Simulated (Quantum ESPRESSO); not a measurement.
# FeSi (P2_13): zone-centre phonons, part 2 of 3

Which modes does FeSi (P2_13) have at the zone centre?

Quantum ESPRESSO 7.5; DFT LDA, scalar-relativistic, plane waves, PseudoDojo norm-conserving pseudopotentials.

So far. Step 2 (A probe with smearing): A gap of 0.12 eV on this mesh is too small to trust, so smearing is kept; the start stands at -25 GPa. Step 4 (Ground state): The cell stands at -0.062 GPa, close enough for phonons. The relaxed cell has a = 4.366 Å (conventional setting).

The database entry behind the starting cell differs from later determinations by our own check (an axis about 1.4 % long against later determinations), so it need not match the best structure at ambient conditions.

## (5) Zone-centre response

At q = 0 one unit cell holds all displacements; symmetry groups them into irreducible representations that are solved one by one. With smeared occupations no response to a homogeneous field can be asked.

ph.in

```
phonons
&inputph
   prefix = 'x'
   outdir = './tmp'
   fildyn = 'g.dyn'
   tr2_ph = 1.0d-18
   alpha_mix(1) = 0.4
   nmix_ph = 8
/
0.000000000000 0.000000000000 0.000000000000
```

Launch:

```
$ OMP_NUM_THREADS=1 mpirun -n 8 ph.x -nk 8 -in ph.in > ph.out
```

The program printed:

```text
[banners, grids, parts of the stress and lines that vanish by symmetry left out]
[banner, memory and clock lines left out]
Program PHONON v.7.5

     ./tmp/x.save/

     IMPORTANT: XC functional enforced from input :
     Exchange-correlation= PW
                           (   1   4   0   0   0   0   0)
     Any further DFT definition will be discarded
     Please, verify this is what you really want

     G-vector sticks info

     Reading collected, re-writing distributed wavefunctions in ./tmp/

     Number and degeneracy of irreps per q-point
       N         xq(1)         xq(2)         xq(3)   N irreps
Eigenvectors exchange needed    3    5
Eigenvectors exchange needed    5    6
       1   0.000000000   0.000000000   0.000000000      10
        1   1   2   2   3   3   3   3   3   3

     Calculation of q =    0.0000000   0.0000000   0.0000000

     phonons

     bravais-lattice index     =            1
     lattice parameter (alat)  =       8.2497  a.u.
     unit-cell volume          =     561.4500 (a.u.)^3
     number of atoms/cell      =            8
     number of atomic types    =            2
     kinetic-energy cut-off    =      90.0000  Ry
     charge density cut-off    =     360.0000  Ry
     convergence threshold     =      1.0E-18
     beta                      =       0.4000
     number of iterations used =            8
     Exchange-correlation= PW
                           (   1   4   0   0   0   0   0)

     celldm(1)=    8.24968  celldm(2)=    0.00000  celldm(3)=    0.00000
     celldm(4)=    0.00000  celldm(5)=    0.00000  celldm(6)=    0.00000

     crystal axes: (cart. coord. in units of alat)
               a(1) = (  1.0000  0.0000  0.0000 )
               a(2) = (  0.0000  1.0000  0.0000 )
               a(3) = (  0.0000  0.0000  1.0000 )

     reciprocal axes: (cart. coord. in units 2 pi/alat)
               b(1) = (  1.0000  0.0000  0.0000 )
               b(2) = (  0.0000  1.0000  0.0000 )
               b(3) = (  0.0000  0.0000  1.0000 )

     Atoms inside the unit cell:

     Cartesian axes

     site n.  atom      mass           positions (alat units)
        1  Fe     55.8450   tau(    1) = (    0.13680    0.13680    0.13680  )
        2  Fe     55.8450   tau(    2) = (    0.36320    0.86320    0.63680  )
        3  Fe     55.8450   tau(    3) = (    0.63680    0.36320    0.86320  )
        4  Fe     55.8450   tau(    4) = (    0.86320    0.63680    0.36320  )
        5  Si     28.0850   tau(    5) = (    0.84091    0.84091    0.84091  )
        6  Si     28.0850   tau(    6) = (    0.65909    0.15909    0.34091  )
        7  Si     28.0850   tau(    7) = (    0.34091    0.65909    0.15909  )
        8  Si     28.0850   tau(    8) = (    0.15909    0.34091    0.65909  )

     Computing dynamical matrix for
                    q = (   0.0000000   0.0000000   0.0000000 )

     13 Sym.Ops. (with q -> -q+G )

     G cutoff =  620.6072  (  64589 G-vectors)     FFT grid: ( 50, 50, 50)

     number of k points=    11  Gaussian smearing, width (Ry)=  0.0020
                       cart. coord. in units 2pi/alat
        k(    1) = (   0.0000000   0.0000000   0.0000000), wk =   0.0312500
        k(    2) = (   0.0000000   0.0000000   0.2500000), wk =   0.1875000
        k(    3) = (   0.0000000   0.0000000  -0.5000000), wk =   0.0937500
        [... further k-points left out ...]

     PseudoPot. # 1 for Fe read from file:
     ./pseudo/Fe.upf
     Pseudo is Norm-conserving + core correction, Zval = 16.0
     Using radial grid of 1408 points,  6 beta functions with:
                l(1) =   0
                l(2) =   0
                l(3) =   1
                l(4) =   1
                l(5) =   2
                l(6) =   2

     PseudoPot. # 2 for Si read from file:
     ./pseudo/Si.upf
     Pseudo is Norm-conserving + core correction, Zval =  4.0
     Using radial grid of 1510 points,  6 beta functions with:
                l(1) =   0
                l(2) =   0
                l(3) =   1
                l(4) =   1
                l(5) =   2
                l(6) =   2

     Mode symmetry, T    (23)   point group:

     Atomic displacements:
     There are   10 irreducible representations

     Representation     1      1 modes -  To be done

     Representation     2      1 modes -  To be done

     Representation     3      2 modes -  To be done

     Representation     4      2 modes -  To be done

     Representation     5      3 modes -  To be done

     Representation     6      3 modes -  To be done

     Representation     7      3 modes -  To be done

     Representation     8      3 modes -  To be done

     Representation     9      3 modes -  To be done

     Representation    10      3 modes -  To be done

     Alpha used in Ewald sum =   2.8000

     Representation #   1 mode #   1

     Self-consistent Calculation

     Pert. #  1: Fermi energy shift (Ry) =    -1.2279E-02     4.3368E-19

      iter #   1   av.it.:   7.4
      thresh= 1.000E-02 alpha_mix =  0.400 |ddv_scf|^2 =  3.675E-08

     Pert. #  1: Fermi energy shift (Ry) =     3.7055E-02    -2.1176E-22

      iter #   2   av.it.:  20.6
      thresh= 1.917E-05 alpha_mix =  0.400 |ddv_scf|^2 =  2.487E-08

     Pert. #  1: Fermi energy shift (Ry) =    -2.3588E-02    -4.2352E-22

      iter #   3   av.it.:  20.3
      thresh= 1.577E-05 alpha_mix =  0.400 |ddv_scf|^2 =  6.048E-09

     Pert. #  1: Fermi energy shift (Ry) =    -5.3117E-03    -4.2352E-22

      iter #   4   av.it.:  20.1
      thresh= 7.777E-06 alpha_mix =  0.400 |ddv_scf|^2 =  1.208E-10

     Pert. #  1: Fermi energy shift (Ry) =    -7.0225E-03    -3.3087E-24

      iter #   5   av.it.:  20.8
      thresh= 1.099E-06 alpha_mix =  0.400 |ddv_scf|^2 =  5.175E-12

     Pert. #  1: Fermi energy shift (Ry) =    -6.4751E-03    -2.0680E-25

      iter #   6   av.it.:  20.5
      thresh= 2.275E-07 alpha_mix =  0.400 |ddv_scf|^2 =  1.285E-13

     Pert. #  1: Fermi energy shift (Ry) =    -6.5145E-03     4.1359E-25

      iter #   7   av.it.:  21.6
      thresh= 3.584E-08 alpha_mix =  0.400 |ddv_scf|^2 =  1.097E-14

     Pert. #  1: Fermi energy shift (Ry) =    -6.4929E-03    -1.2925E-26

      iter #   8   av.it.:  21.4
      thresh= 1.047E-08 alpha_mix =  0.400 |ddv_scf|^2 =  4.798E-16

     Pert. #  1: Fermi energy shift (Ry) =    -6.4978E-03     2.0680E-25

      iter #   9   av.it.:  20.3
      thresh= 2.190E-09 alpha_mix =  0.400 |ddv_scf|^2 =  8.874E-18

     Pert. #  1: Fermi energy shift (Ry) =    -6.4982E-03     2.0680E-25

      iter #  10   av.it.:  21.5
      thresh= 2.979E-10 alpha_mix =  0.400 |ddv_scf|^2 =  6.449E-19

     End of self-consistent calculation

     Convergence has been achieved

     Representation #   2 mode #   2

     Self-consistent Calculation

     Pert. #  1: Fermi energy shift (Ry) =    -3.4223E-02    -3.2526E-19

      iter #   1   av.it.:  14.0
      thresh= 1.000E-02 alpha_mix =  0.400 |ddv_scf|^2 =  1.137E-05

     Pert. #  1: Fermi energy shift (Ry) =     2.9655E-02     1.0164E-20

      iter #   2   av.it.:  19.7
      thresh= 3.372E-04 alpha_mix =  0.400 |ddv_scf|^2 =  9.364E-07

     Pert. #  1: Fermi energy shift (Ry) =    -8.0816E-02     5.0822E-21

      iter #   3   av.it.:  20.7
      thresh= 9.677E-05 alpha_mix =  0.400 |ddv_scf|^2 =  8.919E-08

     Pert. #  1: Fermi energy shift (Ry) =     1.7382E-02     8.4703E-22

      iter #   4   av.it.:  20.3
      thresh= 2.987E-05 alpha_mix =  0.400 |ddv_scf|^2 =  1.082E-08

     Pert. #  1: Fermi energy shift (Ry) =    -7.1021E-03     7.9409E-23

[...]
Pert. #  1: Fermi energy shift (Ry) =    -5.0520E-03    -3.9705E-23

[...]
Pert. #  1: Fermi energy shift (Ry) =    -4.7163E-03    -6.6174E-24

[...]
Pert. #  1: Fermi energy shift (Ry) =    -4.7054E-03    -1.2408E-24

[...]
Pert. #  1: Fermi energy shift (Ry) =    -4.7140E-03    -6.2039E-25

[...]
Pert. #  1: Fermi energy shift (Ry) =    -4.7119E-03    -3.1019E-25

[...]
Pert. #  1: Fermi energy shift (Ry) =    -4.7115E-03    -3.1019E-25

[...]
End of self-consistent calculation

     Convergence has been achieved

     Representation #   3 modes #   3   4

     Self-consistent Calculation
[...]
End of self-consistent calculation

     Convergence has been achieved

     Representation #   4 modes #   5   6

     Self-consistent Calculation
[...]
End of self-consistent calculation

     Convergence has been achieved

     Representation #   5 modes #   7   8   9

     Self-consistent Calculation
[...]
End of self-consistent calculation

     Convergence has been achieved

     Representation #   6 modes #  10  11  12

     Self-consistent Calculation
[...]
End of self-consistent calculation

     Convergence has been achieved

     Representation #   7 modes #  13  14  15

     Self-consistent Calculation
[...]
End of self-consistent calculation

     Convergence has been achieved

     Representation #   8 modes #  16  17  18

     Self-consistent Calculation
[...]
End of self-consistent calculation

     Convergence has been achieved

     Representation #   9 modes #  19  20  21

     Self-consistent Calculation
[...]
End of self-consistent calculation

     Convergence has been achieved

     Representation #  10 modes #  22  23  24

     Self-consistent Calculation
[...]
iter #   7   av.it.:  23.5
      thresh= 2.911E-06 alpha_mix =  0.400 |ddv_scf|^2 =  2.161E-11
      iter #   8   av.it.:  23.8
      thresh= 4.649E-07 alpha_mix =  0.400 |ddv_scf|^2 =  3.278E-13
      iter #   9   av.it.:  24.6
      thresh= 5.725E-08 alpha_mix =  0.400 |ddv_scf|^2 =  1.864E-14
      iter #  10   av.it.:  25.7
      thresh= 1.365E-08 alpha_mix =  0.400 |ddv_scf|^2 =  2.915E-15
      iter #  11   av.it.:  23.3
      thresh= 5.399E-09 alpha_mix =  0.400 |ddv_scf|^2 =  7.732E-17
      iter #  12   av.it.:  24.3
      thresh= 8.793E-10 alpha_mix =  0.400 |ddv_scf|^2 =  1.478E-18
      iter #  13   av.it.:  25.4
      thresh= 1.216E-10 alpha_mix =  0.400 |ddv_scf|^2 =  2.102E-19

     End of self-consistent calculation

     Convergence has been achieved

     Number of q in the star =    1
     List of q in the star:
          1   0.000000000   0.000000000   0.000000000

     Diagonalizing the dynamical matrix

     q = (    0.000000000   0.000000000   0.000000000 )

 **************************************************************************
     freq (    1) =      -0.055617 [THz] =      -1.855174 [cm-1]
     freq (    2) =      -0.055617 [THz] =      -1.855174 [cm-1]
     freq (    3) =      -0.055617 [THz] =      -1.855174 [cm-1]
     freq (    4) =       6.397453 [THz] =     213.396071 [cm-1]
     freq (    5) =       6.397453 [THz] =     213.396071 [cm-1]
     freq (    6) =       6.947614 [THz] =     231.747459 [cm-1]
     freq (    7) =       6.947614 [THz] =     231.747459 [cm-1]
     freq (    8) =       6.947614 [THz] =     231.747459 [cm-1]
     freq (    9) =       7.521802 [THz] =     250.900324 [cm-1]
     freq (   10) =       9.385366 [THz] =     313.062126 [cm-1]
     freq (   11) =       9.385366 [THz] =     313.062126 [cm-1]
     freq (   12) =       9.385366 [THz] =     313.062126 [cm-1]
     freq (   13) =      10.645608 [THz] =     355.099273 [cm-1]
     freq (   14) =      10.645608 [THz] =     355.099273 [cm-1]
     freq (   15) =      10.645608 [THz] =     355.099273 [cm-1]
     freq (   16) =      10.753630 [THz] =     358.702492 [cm-1]
     freq (   17) =      10.753630 [THz] =     358.702492 [cm-1]
     freq (   18) =      11.452908 [THz] =     382.027876 [cm-1]
     freq (   19) =      11.452908 [THz] =     382.027876 [cm-1]
     freq (   20) =      11.452908 [THz] =     382.027876 [cm-1]
     freq (   21) =      12.538421 [THz] =     418.236689 [cm-1]
     freq (   22) =      14.565357 [THz] =     485.848004 [cm-1]
     freq (   23) =      14.565357 [THz] =     485.848004 [cm-1]
     freq (   24) =      14.565357 [THz] =     485.848004 [cm-1]
 **************************************************************************

     Mode symmetry, T    (23)   point group:

     freq (   1-   3) =         -1.9  [cm-1]   --> T               I+R
     freq (   4-   4) =        213.4  [cm-1]   --> E               R
     freq (   5-   5) =        213.4  [cm-1]   --> E*              R
     freq (   6-   8) =        231.7  [cm-1]   --> T               I+R
     freq (   9-   9) =        250.9  [cm-1]   --> A               R
     freq (  10-  12) =        313.1  [cm-1]   --> T               I+R
     freq (  13-  15) =        355.1  [cm-1]   --> T               I+R
     freq (  16-  16) =        358.7  [cm-1]   --> E               R
     freq (  17-  17) =        358.7  [cm-1]   --> E*              R
     freq (  18-  20) =        382.0  [cm-1]   --> T               I+R
     freq (  21-  21) =        418.2  [cm-1]   --> A               R
     freq (  22-  24) =        485.8  [cm-1]   --> T               I+R
```

It took 38 min on 8 MPI ranks of Arm Neoverse V1, shared host; 5.1 h of CPU time.

Read from the output:

* largest acoustic frequency at the zone centre before the sum rule: -1.86 cm⁻¹
* highest optical zone-centre mode (no LO-TO term): 485.9 cm⁻¹
* lowest optical zone-centre mode: 213.4 cm⁻¹

The acoustic modes at Γ come out as far as 1.9 cm⁻¹ from zero, where they should vanish, a small numerical error.

## (6) Zone-centre analysis

A rigid shift of the crystal must cost nothing, but grids and finite bases break this; the acoustic sum rule is imposed before the matrix is diagonalised again.

dynmat.in

```
&input
   fildyn = 'g.dyn'
   asr = 'crystal'
   fileig = 'dynmat.eig'
/
```

Launch:

```
$ dynmat.x -in dynmat.in > dynmat.out
```

The program printed:

```text
[banners, grids, parts of the stress and lines that vanish by symmetry left out]
[banner, memory and clock lines left out]
Program DYNMAT v.7.5

     Reading Dynamical Matrix from file g.dyn
     ...Force constants read
     ...epsilon and Z* not read (not found on file)
     Acoustic Sum Rule: || Z*(ASR) - Z*(orig)|| =    0.000000E+00
     Acoustic Sum Rule: ||dyn(ASR) - dyn(orig)||=    5.709748E-05
     A direction for q was not specified:TO-LO splitting will be absent

     Polarizability (A^3 units)
     multiply by 1.000000 for Clausius-Mossotti correction
         0.000000    0.000000    0.000000
         0.000000    0.000000    0.000000
         0.000000    0.000000    0.000000

     IR activities are in (D/A)^2/amu units

# mode   [cm-1]    [THz]      IR
    1     -0.00   -0.0000    0.0000
    2      0.00    0.0000    0.0000
    3      0.00    0.0000    0.0000
    4    213.40    6.3975    0.0000
    5    213.40    6.3975    0.0000
    6    231.75    6.9476    0.0000
    7    231.75    6.9476    0.0000
    8    231.75    6.9476    0.0000
    9    250.90    7.5218    0.0000
   10    313.06    9.3854    0.0000
   11    313.06    9.3854    0.0000
   12    313.06    9.3854    0.0000
   13    355.10   10.6456    0.0000
   14    355.10   10.6456    0.0000
[...]
18    382.03   11.4529    0.0000
   19    382.03   11.4529    0.0000
   20    382.03   11.4529    0.0000
   21    418.24   12.5384    0.0000
   22    485.85   14.5653    0.0000
   23    485.85   14.5653    0.0000
   24    485.85   14.5653    0.0000

[end of the log left out, with the tail of the file of modes that dynmat.x writes under the same name]
```

Wall time 0.46 s (1 thread).

(Part 2 of 3 ends here.)

[Host names and launcher messages were left out of these logs when they were recorded.]

[Logs are printed without paths, hosts, clocks, repeated set-up lines and the standing remarks that a program may print on its own settings, such as how far it seeks lower states.]

[Hosts, paths, dates, database ids (printed as entryN), source tags and the programs' standing remarks are cut or masked in the printed files.]
